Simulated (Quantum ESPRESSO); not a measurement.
# TiCo3: which magnetic order is lowest

A self-consistent run ends on one state, which hangs on the start. Several orders of TiCo3 are started in Quantum ESPRESSO and their energies compared.

Calculated with Quantum ESPRESSO 7.5; LDA; plane waves with GBRV 1.5 LDA potentials, no spin-orbit coupling.

### 1. Starting point

The structure is cubic, space group Pm-3m (No. 221). Conventional cell: a = 3.571 Å, b = 3.571 Å, c = 3.571 Å, α = 90.00°, β = 90.00°, γ = 90.00°. Nearest to Ti lie 12 Co at 2.53 Å. Nearest to Co lie 4 Ti at 2.53 Å and 8 Co at 2.53 Å. Farther neighbours are not listed.

The cell comes from the Crystallography Open Database.

The settings of this session are cheaper than careful work needs (see the inputs), so it shows what such settings give, not the properties of the crystal.

### 2. Start 1: ferro +++

The signs are those of the starting moments on the seeded atoms, the atoms that are given a moment.

Contents of pw.in:

```
&CONTROL
  calculation = 'scf'
  prefix = 'pwscf'
  outdir = './tmp'
  pseudo_dir = './pseudo'
  disk_io = 'nowf'
  tprnfor = .true.
  tstress = .true.
/
&SYSTEM
  ibrav = 0
  celldm(1) = 8
  nat = 4
  ntyp = 2
  ecutwfc = 40
  nbnd = 50
  occupations = 'smearing'
  smearing = 'mp'
  degauss = 0.01469973
  nspin = 2
  starting_magnetization(1) = 0
  starting_magnetization(2) = 0.1176
/
&ELECTRONS
  conv_thr = 8d-09
  electron_maxstep = 150
  mixing_beta = 0.3
/
ATOMIC_SPECIES
Ti     47.8670 ti_lda_v1.4.uspp.F.UPF
Co     58.9332 co_lda_v1.2.uspp.F.UPF
CELL_PARAMETERS alat
   0.8435264988798    0.0000000000000    0.0000000000000
   0.0000000000000    0.8435264988798    0.0000000000000
   0.0000000000000    0.0000000000000    0.8435264988798
ATOMIC_POSITIONS crystal
Ti      0.0000000000    0.0000000000    0.0000000000
Co      0.0000000000    0.5000000000    0.5000000000
Co      0.5000000000    0.0000000000    0.5000000000
Co      0.5000000000    0.5000000000    0.0000000000
K_POINTS automatic
8 8 8 0 0 0
```

Command:

```bash
OMP_NUM_THREADS=1 mpirun -n 2 pw.x -nk 2 -in pw.in > pw.out
```

The program printed:

```text
Program PWSCF v.7.5 starts

     Message from routine setup:
     using ibrav=0 with symmetry is DISCOURAGED, use correct ibrav instead

     K-points division:     npool     =       2
     Subspace diagonalization in iterative solution of the eigenvalue problem:

     G-vector sticks info
     --------------------
     sticks:   dense  smooth     PW     G-vecs:    dense   smooth      PW
     Sum         577     577    185                10443    10443    1863

     Using Slab Decomposition

     bravais-lattice index     =            0
     lattice parameter (alat)  =       8.0000  a.u.
     unit-cell volume          =     307.3025 (a.u.)^3
     number of atoms/cell      =            4
     number of atomic types    =            2
     number of electrons       =        63.00
     number of Kohn-Sham states=           50
     kinetic-energy cutoff     =      40.0000  Ry
     charge density cutoff     =     160.0000  Ry
     scf convergence threshold =      8.0E-09
     mixing beta               =       0.3000
     number of iterations used =            8  plain     mixing
     Exchange-correlation= SLA  PZ   NOGX NOGC
                           (   1   1   0   0   0   0   0)

     celldm(1)=   8.000000  celldm(2)=   0.000000  celldm(3)=   0.000000
     celldm(4)=   0.000000  celldm(5)=   0.000000  celldm(6)=   0.000000

     crystal axes: (cart. coord. in units of alat)
               a(1) = (   0.843526   0.000000   0.000000 )
               a(2) = (   0.000000   0.843526   0.000000 )
               a(3) = (   0.000000   0.000000   0.843526 )

     reciprocal axes: (cart. coord. in units 2 pi/alat)
               b(1) = (  1.185499  0.000000  0.000000 )
               b(2) = (  0.000000  1.185499  0.000000 )
               b(3) = (  0.000000  0.000000  1.185499 )

     PseudoPot. # 1 for Ti read from file:
     ti_lda_v1.4.uspp.F.UPF
     Pseudo is Ultrasoft + core correction, Zval = 12.0
     Generated by new atomic code, or converted to UPF format
     Using radial grid of  851 points,  6 beta functions with:
                l(1) =   0
                l(2) =   0
                l(3) =   1
                l(4) =   1
                l(5) =   2
                l(6) =   2
     Q(r) pseudized with  6 coefficients,  rinner =    1.000   1.000   1.000
                                                       1.000   1.000

     PseudoPot. # 2 for Co read from file:
     co_lda_v1.2.uspp.F.UPF
     Pseudo is Ultrasoft + core correction, Zval = 17.0
     Generated by new atomic code, or converted to UPF format
     Using radial grid of  863 points,  6 beta functions with:
                l(1) =   0
                l(2) =   0
                l(3) =   1
                l(4) =   1
                l(5) =   2
                l(6) =   2
     Q(r) pseudized with  8 coefficients,  rinner =    1.200   1.200   1.200
                                                       1.200   1.200

     atomic species   valence    mass     pseudopotential
     Ti               12.00    47.86700     Ti( 1.00)
     Co               17.00    58.93320     Co( 1.00)

     Starting magnetic structure
     atomic species   magnetization
     Ti              0.000
     Co              0.118

     48 Sym. Ops., with inversion, found

   Cartesian axes

     site n.     atom                  positions (alat units)
         1        Ti     tau(   1) = (   0.0000000   0.0000000   0.0000000  )
         2        Co     tau(   2) = (   0.0000000   0.4217632   0.4217632  )
         3        Co     tau(   3) = (   0.4217632   0.0000000   0.4217632  )
         4        Co     tau(   4) = (   0.4217632   0.4217632   0.0000000  )

     number of k points=    35  Methfessel-Paxton smearing, width (Ry)=  0.0147
                       cart. coord. in units 2pi/alat
        k(    1) = (   0.0000000   0.0000000   0.0000000), wk =   0.0019531
        k(    2) = (   0.0000000   0.0000000   0.1481874), wk =   0.0117188
        k(    3) = (   0.0000000   0.0000000   0.2963748), wk =   0.0117188
        k(    4) = (   0.0000000   0.0000000   0.4445622), wk =   0.0117188
        k(    5) = (   0.0000000   0.0000000  -0.5927496), wk =   0.0058594
        [... 30 further k-points ...]

     Dense  grid:    10443 G-vectors     FFT dimensions: (  27,  27,  27)

     Check: negative core charge=   -0.000063
     Generating pointlists ...
     new r_m :   0.2460 (alat units)  1.9683 (a.u.) for type    1
     new r_m :   0.2460 (alat units)  1.9683 (a.u.) for type    2

     Initial potential from superposition of free atoms

     starting charge      58.9999, renormalised to      63.0000

     negative rho (up, down):  1.423E-03 1.426E-03
     Starting wfcs are   49 randomized atomic wfcs +    1 random wfcs

     Self-consistent Calculation

     iteration #  1     ecut=    40.00 Ry     beta= 0.30
     Davidson diagonalization with overlap
     ethr =  1.00E-02,  avg # of iterations =  4.9

     total energy              =    -988.77643400 Ry
     estimated scf accuracy    <      75.10268717 Ry

     total magnetization       =     1.15 Bohr mag/cell
     absolute magnetization    =     1.44 Bohr mag/cell

     iteration #  2     ecut=    40.00 Ry     beta= 0.30
     Davidson diagonalization with overlap
     ethr =  1.00E-02,  avg # of iterations =  3.3

     negative rho (up, down):  1.980E-04 1.360E-04

     total energy              =   -1013.18826339 Ry
     estimated scf accuracy    <      46.87293701 Ry

     total magnetization       =     0.47 Bohr mag/cell
     absolute magnetization    =     0.52 Bohr mag/cell

     iteration #  3     ecut=    40.00 Ry     beta= 0.30
     Davidson diagonalization with overlap
     ethr =  1.00E-02,  avg # of iterations =  2.2

     negative rho (up, down):  2.477E-04 1.873E-04

     total energy              =   -1015.96911510 Ry
     estimated scf accuracy    <       7.03407165 Ry

     total magnetization       =     1.70 Bohr mag/cell
     absolute magnetization    =     2.07 Bohr mag/cell

     [... further iterations left out ...]

     iteration # 26     ecut=    40.00 Ry     beta= 0.30
     Davidson diagonalization with overlap
     ethr =  1.46E-09,  avg # of iterations =  2.2

     negative rho (up, down):  1.235E-03 8.704E-04

     total energy              =   -1014.35098268 Ry
     estimated scf accuracy    <       0.00000046 Ry

     total magnetization       =     2.08 Bohr mag/cell
     absolute magnetization    =     2.89 Bohr mag/cell

     iteration # 27     ecut=    40.00 Ry     beta= 0.30
     Davidson diagonalization with overlap
     ethr =  7.23E-10,  avg # of iterations =  2.1

     negative rho (up, down):  1.236E-03 8.696E-04

     total energy              =   -1014.35098423 Ry
     estimated scf accuracy    <       0.00000033 Ry

     total magnetization       =     2.10 Bohr mag/cell
     absolute magnetization    =     2.92 Bohr mag/cell

     iteration # 28     ecut=    40.00 Ry     beta= 0.30
     Davidson diagonalization with overlap
     ethr =  5.26E-10,  avg # of iterations =  2.0

     negative rho (up, down):  1.236E-03 8.686E-04

     total energy              =   -1014.35098502 Ry
     estimated scf accuracy    <       0.00000004 Ry

     total magnetization       =     2.11 Bohr mag/cell
     absolute magnetization    =     2.94 Bohr mag/cell

     iteration # 29     ecut=    40.00 Ry     beta= 0.30
     Davidson diagonalization with overlap
     ethr =  6.14E-11,  avg # of iterations =  3.0

     negative rho (up, down):  1.236E-03 8.689E-04

     Magnetic moment per site  (integrated on atomic sphere of radius R)
     atom   1 (R=0.246)  charge= 10.0057  magn= -0.2621
     atom   2 (R=0.246)  charge= 15.7830  magn=  0.8424
     atom   3 (R=0.246)  charge= 15.7830  magn=  0.8424
     atom   4 (R=0.246)  charge= 15.7830  magn=  0.8424

     End of self-consistent calculation

     [... lines left out ...]
     the Fermi energy is    17.8182 ev

!    total energy              =   -1014.35098610 Ry
     estimated scf accuracy    <          4.7E-09 Ry
     smearing contrib. (-TS)   =      -0.00067122 Ry
     internal energy E=F+TS    =   -1014.35031489 Ry

     The total energy is F=E-TS. E is the sum of the following terms:
     one-electron contribution =    -515.46135169 Ry
     hartree contribution      =     296.17881918 Ry
     xc contribution           =    -114.64955482 Ry
     ewald contribution        =    -680.41822756 Ry

     total magnetization       =     2.12 Bohr mag/cell
     absolute magnetization    =     2.95 Bohr mag/cell

     convergence has been achieved in  29 iterations

     negative rho (up, down):  1.236E-03 8.689E-04

     Forces acting on atoms (cartesian axes, Ry/au):

     atom    1 type  1   force =     0.00000000    0.00000000    0.00000000
     atom    2 type  2   force =     0.00000000    0.00000000    0.00000000
     atom    3 type  2   force =     0.00000000    0.00000000    0.00000000
     atom    4 type  2   force =     0.00000000    0.00000000    0.00000000

     Total force =     0.000000     Total SCF correction =     0.000000

     Computing stress (Cartesian axis) and pressure

     negative rho (up, down):  1.236E-03 8.689E-04
          total   stress  (Ry/bohr**3)                   (kbar)     P=     -126.55
  -0.00086029   0.00000000   0.00000000         -126.55        0.00        0.00
   0.00000000  -0.00086029   0.00000000            0.00     -126.55        0.00
   0.00000000   0.00000000  -0.00086029            0.00        0.00     -126.55

=------------------------------------------------------------------------------=
   JOB DONE.
=------------------------------------------------------------------------------=
```

Elapsed: 84 s, on 2 MPI ranks of Arm Neoverse V2, shared host; peak memory 0.22 GiB.

Spin moment in the atom's sphere by atom:

```
atom  spin moment in the atom's sphere (μB)
 Ti1                                 -0.262
 Co2                                  0.842
 Co3                                  0.842
 Co4                                  0.842
```

Numbers from this step:

* smearing term TS: 0.009132 eV
* pressure: -12.66 GPa
* magnetization: 2.122 μB
* absolute magnetization: 2.953 μB
* final state: ferrimagnetic

### 3. Run 2, typed as antiferro q=(0,1/2,1/2) +−+−+−

The cell is doubled to 8 atoms to hold this order. The wavevector q is in fractions of the reciprocal vectors of the crystal's primitive cell, as the cells of these inputs are built from it; moments change sign between cells as cos(2π q·R).

Contents of pw.in:

```
&CONTROL
  calculation = 'scf'
  prefix = 'pwscf'
  outdir = './tmp'
  pseudo_dir = './pseudo'
  disk_io = 'nowf'
  tprnfor = .true.
  tstress = .true.
/
&SYSTEM
  ibrav = 0
  celldm(1) = 8
  nat = 8
  ntyp = 3
  ecutwfc = 40
  nbnd = 84
  occupations = 'smearing'
  smearing = 'mp'
  degauss = 0.01469973
  nspin = 2
  starting_magnetization(1) = 0
  starting_magnetization(2) = 0.1176
  starting_magnetization(3) = -0.1176
/
&ELECTRONS
  conv_thr = 1.6d-08
  electron_maxstep = 150
  mixing_beta = 0.3
/
ATOMIC_SPECIES
Ti     47.8670 ti_lda_v1.4.uspp.F.UPF
Co1    58.9332 co_lda_v1.2.uspp.F.UPF
Co2    58.9332 co_lda_v1.2.uspp.F.UPF
CELL_PARAMETERS alat
   0.8435264988798    0.0000000000000    0.0000000000000
   0.0000000000000    1.6870529977597    0.0000000000000
   0.0000000000000    0.8435264988798    0.8435264988798
ATOMIC_POSITIONS crystal
Ti      0.0000000000    0.0000000000    0.0000000000
Ti      0.0000000000    0.5000000000    0.0000000000
Co1     0.0000000000    0.0000000000    0.5000000000
Co2     0.0000000000    0.5000000000    0.5000000000
Co1     0.5000000000    0.7500000000    0.5000000000
Co2     0.5000000000    0.2500000000    0.5000000000
Co1     0.5000000000    0.2500000000    0.0000000000
Co2     0.5000000000    0.7500000000    0.0000000000
K_POINTS automatic
8 4 8 0 0 0
```

The program printed:

```text
     [... lines left out ...]
Program PWSCF v.7.5 starts
     [... lines left out ...]
     number of atoms/cell      =            8
     [... lines left out ...]
     number of electrons       =       126.00
     number of Kohn-Sham states=           84
     kinetic-energy cutoff     =      40.0000  Ry
     charge density cutoff     =     160.0000  Ry
     scf convergence threshold =      1.6E-08
     [... lines left out ...]
      4 Sym. Ops. (no inversion) found
     [... lines left out ...]
     number of k points=    65  Methfessel-Paxton smearing, width (Ry)=  0.0147
     [... lines left out ...]
     iteration # 32     ecut=    40.00 Ry     beta= 0.30
     [... lines left out ...]
[key lines of the parts left out:]
total energy              =   -2028.70401565 Ry
total magnetization       =     0.07 Bohr mag/cell
```

The job ended after 13 min (2 MPI ranks; peak memory 0.65 GiB).

Residual by cycle:

cycle, log10 residual and a bar from the least value:
```
        1        3.3 ##############################
        4        2.2 #########################
        6        2.0 #########################
        9        1.8 ########################
       12        1.2 #####################
       15        1.3 ######################
       17        0.9 ####################
       20        0.6 ###################
       23       -1.3 ###########
       26       -2.5 ######
       28       -3.8 
       31       -3.5 ##
```

The run was cut off at its time limit.

After 31 cycles the residual stands at 3.4e-4.

### 4. Run 3 (antiferro q=(1/2,1/2,1/2) +−+−+−)

The cell is doubled to 8 atoms to hold this order.

Contents of pw.in:

```
&CONTROL
  calculation = 'scf'
  prefix = 'pwscf'
  outdir = './tmp'
  pseudo_dir = './pseudo'
  disk_io = 'nowf'
  tprnfor = .true.
  tstress = .true.
/
&SYSTEM
  ibrav = 0
  celldm(1) = 8
  nat = 8
  ntyp = 3
  ecutwfc = 40
  nbnd = 84
  occupations = 'smearing'
  smearing = 'mp'
  degauss = 0.01469973
  nspin = 2
  starting_magnetization(1) = 0
  starting_magnetization(2) = 0.1176
  starting_magnetization(3) = -0.1176
/
&ELECTRONS
  conv_thr = 1.6d-08
  electron_maxstep = 150
  mixing_beta = 0.3
/
ATOMIC_SPECIES
Ti     47.8670 ti_lda_v1.4.uspp.F.UPF
Co1    58.9332 co_lda_v1.2.uspp.F.UPF
Co2    58.9332 co_lda_v1.2.uspp.F.UPF
CELL_PARAMETERS alat
   1.6870529977597    0.0000000000000    0.0000000000000
   0.8435264988798    0.8435264988798    0.0000000000000
   0.8435264988798    0.0000000000000    0.8435264988798
ATOMIC_POSITIONS crystal
Ti      0.0000000000    0.0000000000    0.0000000000
Ti      0.5000000000    0.0000000000    0.0000000000
Co1     0.5000000000    0.5000000000    0.5000000000
Co2     0.0000000000    0.5000000000    0.5000000000
Co1     0.0000000000    0.0000000000    0.5000000000
Co2     0.5000000000    0.0000000000    0.5000000000
Co1     0.0000000000    0.5000000000    0.0000000000
Co2     0.5000000000    0.5000000000    0.0000000000
K_POINTS automatic
4 8 8 0 0 0
```

The program printed:

```text
     [... lines left out ...]
Program PWSCF v.7.5 starts
     [... lines left out ...]
     number of atoms/cell      =            8
     [... lines left out ...]
     number of electrons       =       126.00
     number of Kohn-Sham states=           84
     kinetic-energy cutoff     =      40.0000  Ry
     charge density cutoff     =     160.0000  Ry
     scf convergence threshold =      1.6E-08
     [... lines left out ...]
     12 Sym. Ops., with inversion, found
     [... lines left out ...]
     number of k points=    35  Methfessel-Paxton smearing, width (Ry)=  0.0147
     [... lines left out ...]
     iteration # 36     ecut=    40.00 Ry     beta= 0.30
     [... lines left out ...]
     Magnetic moment per site  (integrated on atomic sphere of radius R)
     atom   1 (R=0.246)  charge= 10.0023  magn=  0.0001
     atom   2 (R=0.246)  charge= 10.0023  magn=  0.0001
     atom   3 (R=0.246)  charge= 15.7849  magn= -0.0002
     atom   4 (R=0.246)  charge= 15.7848  magn= -0.0004
     atom   5 (R=0.246)  charge= 15.7849  magn= -0.0002
     atom   6 (R=0.246)  charge= 15.7848  magn= -0.0004
     atom   7 (R=0.246)  charge= 15.7849  magn= -0.0002
     atom   8 (R=0.246)  charge= 15.7848  magn= -0.0004
     [... lines left out ...]
     the Fermi energy is    17.7209 ev
!    total energy              =   -2028.70403641 Ry
     estimated scf accuracy    <          7.9E-09 Ry
     smearing contrib. (-TS)   =      -0.00023701 Ry
     [... lines left out ...]
     total magnetization       =    -0.00 Bohr mag/cell
     absolute magnetization    =     0.00 Bohr mag/cell
     convergence has been achieved in  36 iterations
     [... lines left out ...]
     Total force =     0.000000     Total SCF correction =     0.000000
     [... lines left out ...]
          total   stress  (Ry/bohr**3)                   (kbar)     P=     -158.98
     [... lines left out ...]
```

Wall time 9.6 min (2 MPI ranks); peak memory 0.46 GiB; 19 min of CPU time.

Spin moment in the atom's sphere by atom:

```
atom  spin moment in the atom's sphere (μB)
 Ti1                                 0.0001
 Ti2                                 0.0001
 Co3                                -0.0002
 Co4                                -0.0004
 Co5                                -0.0002
 Co6                                -0.0004
 Co7                                -0.0002
 Co8                                -0.0004
```

This step gave:

| Item | Value |
| --- | --- |
| smearing term TS | 0.003225 eV |
| pressure | -15.90 GPa |
| magnetization | 0 μB |
| absolute magnetization | 0 μB |
| final state | non-magnetic |

[end of part 1 of 2]

[Logs and program files are shortened in this print: banners, set-up blocks, solver, clock and traceback lines can be left out without a mark of their own.]

[Logs are printed without paths, hosts, clocks, repeated set-up lines and the standing remarks that a program may print on its own settings, such as how far it seeks lower states.]

[Hosts, paths, dates, database ids (printed as entryN), source tags and the programs' standing remarks are cut or masked in the printed files.]

[Where a cell is said to come from a database of computed structures, the database is the Materials Project.]
